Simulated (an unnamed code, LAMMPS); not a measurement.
# A ladder of settings on aqueous Zn2+ and I-, 1.6 mol of salt per kg of water at 300 K (213 atoms), part 3 of 3

One fixed geometry of aqueous Zn2+ and I-, 1.6 mol of salt per kg of water at 300 K (213 atoms) is solved on a ladder of settings. A setting counts as converged where the r.m.s. difference of forces stays under 1 % of the r.m.s. force.

unnamed code; Kohn-Sham DFT, PBE+D4, PAW (set soft_2, large core), plane waves.

The cell: 69 O, 138 H, 2 Zn and 4 I. The network of contacts between molecules at the start is that of the classical potential that made the cell. The density was typed from a rule of thumb and may lie off the real one at this temperature. Only the Γ point is sampled, in a cell whose shortest periodic width is 13 Å. No spin–orbit coupling is included.

So far. Step 7 (Dispersion D3(BJ)): Forces differ from the reference by 5.7 meV/Å r.m.s., 0.93 % of their size; the pressure by -0.029 GPa. Step 8 (Other settings): Forces differ from the reference by 120 meV/Å r.m.s., 20 % of their size; the pressure by -0.49 GPa and the gap by -0.076 eV.

## 11. Structure statistics

Bonds and neighbours are counted at the geometry of the runs.

Density 1.39 g/cm³, 10.54 Å³ an atom.

g(r), total and by pair (bins of 0.2 Å):

| r (Å) | total | H-H | H-O | H-I | H-Zn | O-O | O-I |
| --- | --- | --- | --- | --- | --- | --- | --- |
| 0.90 | 2.48 | 0.00 | 5.90 | 0.00 | 0.00 | 0.00 | 0.00 |
| 1.10 | 2.92 | 0.00 | 6.95 | 0.00 | 0.00 | 0.00 | 0.00 |
| 1.30 | 0.00 | 0.00 | 0.00 | 0.00 | 0.00 | 0.00 | 0.00 |
| 1.50 | 0.05 | 0.00 | 0.11 | 0.00 | 0.00 | 0.00 | 0.00 |
| 1.70 | 1.57 | 2.48 | 1.25 | 0.00 | 0.00 | 0.00 | 0.00 |
| 1.90 | 0.66 | 0.36 | 0.98 | 0.00 | 0.00 | 0.00 | 0.00 |
| 2.10 | 0.55 | 0.87 | 0.37 | 0.00 | 0.00 | 0.00 | 0.00 |
| 2.30 | 0.54 | 1.17 | 0.11 | 0.00 | 0.00 | 0.00 | 0.00 |
| 2.50 | 0.62 | 0.99 | 0.16 | 2.37 | 3.50 | 0.34 | 0.00 |
| 2.70 | 1.09 | 0.90 | 0.56 | 2.48 | 7.58 | 3.08 | 0.00 |
| 2.90 | 1.06 | 0.89 | 0.94 | 1.16 | 0.00 | 2.52 | 0.00 |
| 3.10 | 1.03 | 0.74 | 1.51 | 0.18 | 0.00 | 0.79 | 0.00 |
| 3.30 | 1.12 | 1.00 | 1.46 | 0.45 | 0.00 | 0.76 | 0.57 |
| 3.50 | 1.21 | 1.08 | 1.47 | 0.64 | 0.26 | 0.74 | 3.17 |
| 3.70 | 1.08 | 1.17 | 1.12 | 0.34 | 0.00 | 0.82 | 2.37 |
| 3.90 | 1.11 | 1.21 | 1.00 | 1.38 | 0.86 | 1.18 | 0.64 |
| 4.10 | 1.03 | 1.06 | 0.98 | 1.35 | 0.20 | 1.02 | 0.57 |
| 4.30 | 0.98 | 0.95 | 0.88 | 1.57 | 0.52 | 1.24 | 1.57 |
| 4.50 | 1.06 | 1.06 | 1.07 | 0.95 | 1.43 | 1.05 | 1.12 |
| 4.70 | 1.00 | 1.00 | 0.98 | 0.96 | 2.94 | 0.94 | 0.87 |
| 4.90 | 1.02 | 1.04 | 0.95 | 1.21 | 2.03 | 1.16 | 0.81 |
| 5.10 | 0.92 | 0.92 | 0.94 | 0.94 | 1.12 | 0.78 | 1.49 |
| 5.30 | 0.94 | 0.90 | 0.94 | 0.99 | 1.15 | 1.09 | 0.81 |
| 5.50 | 0.94 | 0.97 | 0.99 | 0.48 | 0.43 | 0.90 | 0.54 |
| 5.70 | 0.97 | 0.96 | 0.99 | 1.29 | 0.50 | 0.84 | 1.50 |
| 5.90 | 0.93 | 0.96 | 0.95 | 1.11 | 0.75 | 0.69 | 1.31 |
| 6.10 | 1.02 | 1.02 | 1.03 | 1.09 | 0.52 | 1.01 | 0.78 |
| 6.30 | 0.99 | 0.99 | 0.95 | 1.06 | 0.97 | 1.11 | 0.99 |

Bonds by pair of elements; cutoffs follow the first minimum of g(r), held within bounds set by covalent radii, and pairs that aren't listed don't count as bonded:

| pair A-B | cutoff (Å) | bonds | mean length (Å) | spread (Å) | shortest (Å) | B about A | A about B |
| --- | --- | --- | --- | --- | --- | --- | --- |
| H-O | 1.21 | 138 | 1 | 0 | 1 | 1 | 2 |
| O-Zn | 2.48 | 12 | 1.95 | 0.057 | 1.84 | 0.174 | 6 |

How many atoms have how many bonded neighbours:

| element | mean | 0 | 1 | 2 | 3 | 6 |
| --- | --- | --- | --- | --- | --- | --- |
| H | 1 | 0 | 138 | 0 | 0 | 0 |
| I | 0 | 4 | 0 | 0 | 0 | 0 |
| O | 2.17 | 0 | 0 | 57 | 12 | 0 |
| Zn | 6 | 0 | 0 | 0 | 0 | 2 |

Bond angles, per cent of each kind in bins of 5°:

| angle (°) | H-O-H | O-Zn-O | H-O-Zn |
| --- | --- | --- | --- |
| 80–85 | 0.0 | 10.0 | 0.0 |
| 85–90 | 0.0 | 43.3 | 0.0 |
| 90–95 | 0.0 | 13.3 | 0.0 |
| 95–100 | 0.0 | 13.3 | 0.0 |
| 100–105 | 0.0 | 0.0 | 0.0 |
| 105–110 | 100.0 | 0.0 | 0.0 |
| 110–115 | 0.0 | 0.0 | 8.3 |
| 115–120 | 0.0 | 0.0 | 16.7 |
| 120–125 | 0.0 | 0.0 | 25.0 |
| 125–130 | 0.0 | 0.0 | 29.2 |
| 130–135 | 0.0 | 0.0 | 12.5 |
| 135–140 | 0.0 | 0.0 | 8.3 |
| 140–145 | 0.0 | 0.0 | 0.0 |
| 145–150 | 0.0 | 0.0 | 0.0 |
| 150–155 | 0.0 | 0.0 | 0.0 |
| 155–160 | 0.0 | 0.0 | 0.0 |
| 160–165 | 0.0 | 0.0 | 0.0 |
| 165–170 | 0.0 | 0.0 | 0.0 |
| 170–175 | 0.0 | 10.0 | 0.0 |
| 175–180 | 0.0 | 10.0 | 0.0 |

Bond angles (no mean is given where the spread exceeds 20°):

| angle | count | mean (°) | spread (°) |
| --- | --- | --- | --- |
| H-O-H | 69 | 110 | 0 |
| O-Zn-O | 30 | - | - |
| H-O-Zn | 24 | 125 | 6.5 |

Hydrogen bonds between water molecules (O–O under 3.5 Å, H–O···O angle under 30°):

| hydrogen bonds to other water | molecules |
| --- | --- |
| 0 | 1 |
| 1 | 6 |
| 2 | 26 |
| 3 | 18 |
| 4 | 16 |
| 5 | 2 |

First shells of the ions:

| ion | count | shell | mean number |
| --- | --- | --- | --- |
| Zn | 2 | water O within 2.8 A | 6 |
| I | 4 | H within 3.3 A | 7.25 |

Bond length by coordination (bonds to H left out):

| element | coordination | atoms | mean bond length (Å) |
| --- | --- | --- | --- |
| O | 3 | 12 | 1.95 |

First main peaks of g(r), for some of the pairs, lie near 1.6 Å (H-H), 1.0 Å (H-O), 2.6 Å (H-I), 2.6 Å (H-Zn), 2.8 Å (O-O) and 3.5 Å (O-I). Counting bonds as in the table, all H atoms have 1, 83 % of O atoms have 2 and all Zn atoms have 6 bonded neighbours. The 69 water molecules hold 2.7 hydrogen bonds each to other water on average, with a mean O–O distance of 2.80 Å. Ion shells in this frame: Zn 6.0 (water O within 2.8 Å), I 7.2 (H within 3.3 Å).

The surroundings of O184, which bears the longest force, nearest first, numbered as they follow in the input and with coordinates relative to it.

| atom | x | y | z | distance (Å) | bonds | Löwdin charge (e) | Fx | Fy | Fz (eV/Å) |
| --- | --- | --- | --- | --- | --- | --- | --- | --- | --- |
| O184 | 0.00 | 0.00 | 0.00 | 0.00 | 3 | -0.76 | -1.39 | 2.48 | 2.65 |
| H185 | -0.88 | 0.47 | -0.04 | 1.00 | 1 | 0.38 | 0.45 | -0.53 | 0.01 |
| H186 | 0.61 | 0.48 | 0.64 | 1.00 | 1 | 0.38 | -0.06 | 0.12 | -0.44 |
| Zn208 | 0.39 | -1.29 | -1.25 | 1.84 | 6 | 1.56 | 0.39 | -2.06 | -0.54 |
| H204 | 0.43 | -0.42 | 2.46 | 2.53 | 1 | 0.40 | 1.09 | -1.08 | 0.20 |
| O166 | -0.22 | -0.12 | -2.60 | 2.61 | 3 | -0.76 | -0.94 | 0.84 | -2.77 |
| O34 | 2.19 | -0.63 | -1.29 | 2.62 | 3 | -0.78 | 2.08 | 0.29 | 0.08 |
| O97 | 1.46 | 1.34 | 1.79 | 2.67 | 2 | -0.69 | -0.44 | 0.16 | 0.54 |
| H167 | -0.29 | 0.88 | -2.53 | 2.70 | 1 | 0.38 | -0.12 | -0.32 | 0.00 |
| O142 | -2.32 | 1.37 | -0.38 | 2.72 | 2 | -0.67 | 0.28 | 0.52 | -0.38 |
| H144 | -1.66 | 2.07 | -0.65 | 2.73 | 1 | 0.39 | -1.13 | -0.39 | 0.05 |
| O193 | 0.99 | -2.60 | 0.21 | 2.79 | 3 | -0.74 | 0.63 | -1.39 | 0.99 |
| H194 | 1.00 | -2.39 | 1.19 | 2.86 | 1 | 0.39 | -0.10 | -0.02 | -0.80 |
| O73 | -1.36 | -2.20 | -1.28 | 2.88 | 3 | -0.78 | -1.18 | -0.80 | 0.46 |
| H35 | 2.43 | 0.28 | -1.65 | 2.95 | 1 | 0.38 | 0.09 | -0.32 | 0.23 |

The column of bonds counts only the pairs H-O within 1.21 Å, O-Zn within 2.48 Å; other neighbours, such as metal atoms beside each other in a compound, aren't counted, and periodic images can show an atom twice.

## 12. What came out

* free energy per atom: -322.4824 eV/atom
* pressure: -1.077 GPa
* r.m.s. force component: 0.6116 eV/Å
* gap (highest filled to lowest empty level): 3.001 eV
* wall time of the 6 DFT runs: 1.9 min

**Reading.** No finished run tests a higher cutoff or a denser k-mesh on its own, so convergence there is open. Of the numerical variants, support functions medium (2.0 %) lies over 1 %. Among the changes of functional, dispersion, potentials or spin set against this reference that can be judged, functional PBEsol+D4 moves the forces most, by 118 meV/Å r.m.s. (19 %). Left aside here: functional r2SCAN+D4 (small core, 500 eV) (255 meV/Å) and hamiltonian.dispersion = "d3bjatm", hamiltonian.xc = "pbesol" and scf.n_extra_bands = 2 (120 meV/Å). At 213 atoms the run with support functions medium takes roughly 4.1 times the time of plane waves (whose run also made extra analyses, so the like-for-like ratio is larger), in 18 SCF cycles against 13. In energy the support functions at preset levels lie below plane waves at 420 eV. Their grid holds more waves than that cutoff, so part of the difference is likely the reference's own basis error.

Between filled and empty levels lie 3.00 eV (at Γ alone); a semilocal functional tends to put such gaps too low. In a disordered cell it changes from sample to sample and from frame to frame. Counting bonds as in the table, all H atoms have 1, 83 % of O atoms have 2 and all Zn atoms have 6 bonded neighbours. The 69 water molecules hold 2.7 hydrogen bonds each to other water on average, with a mean O–O distance of 2.80 Å.

**Limits.** The force components of 0.61 eV/Å r.m.s. come partly from thermal motion and partly from the difference between the classical potential and DFT, above all in bond lengths inside molecules. The pressure of a single frame lacks the kinetic term.

Wall times in the study that this comes from, which may hold more runs than are used here (Zn2H138I4O69, 213 atoms), on shared hosts:

| program | run | level | k-mesh | cutoff | hardware | wall time |
| --- | --- | --- | --- | --- | --- | --- |
| unnamed code | SCF and DOS | PBE+D4 | 1×1×1 | 420 eV | 8 threads of AMD EPYC 9R45 (Zen 5) | 12 s |
| unnamed code | SCF and DOS | r2SCAN+D4 | 1×1×1 | 500 eV | 8 threads of AMD EPYC 9R45 (Zen 5) | 20 s |
| unnamed code | SCF and DOS | PBE+D4, medium-accuracy support functions | 1×1×1 | 464 eV | 8 threads of AMD EPYC 9R45 (Zen 5) | 51 s |
| unnamed code | SCF and DOS | PBEsol+D4 | 1×1×1 | 420 eV | 8 threads of AMD EPYC 9R45 (Zen 5) | 11 s |
| unnamed code | SCF and DOS | PBE+D3(BJ) | 1×1×1 | 420 eV | 8 threads of AMD EPYC 9R45 (Zen 5) | 11 s |
| unnamed code | SCF and DOS | PBEsol+D3(BJ) | 1×1×1 | 420 eV | 8 threads of AMD EPYC 9R45 (Zen 5) | 8.3 s |

[Hosts, paths, dates, database ids (printed as entryN), source tags and the programs' standing remarks are cut or masked in the printed files.]
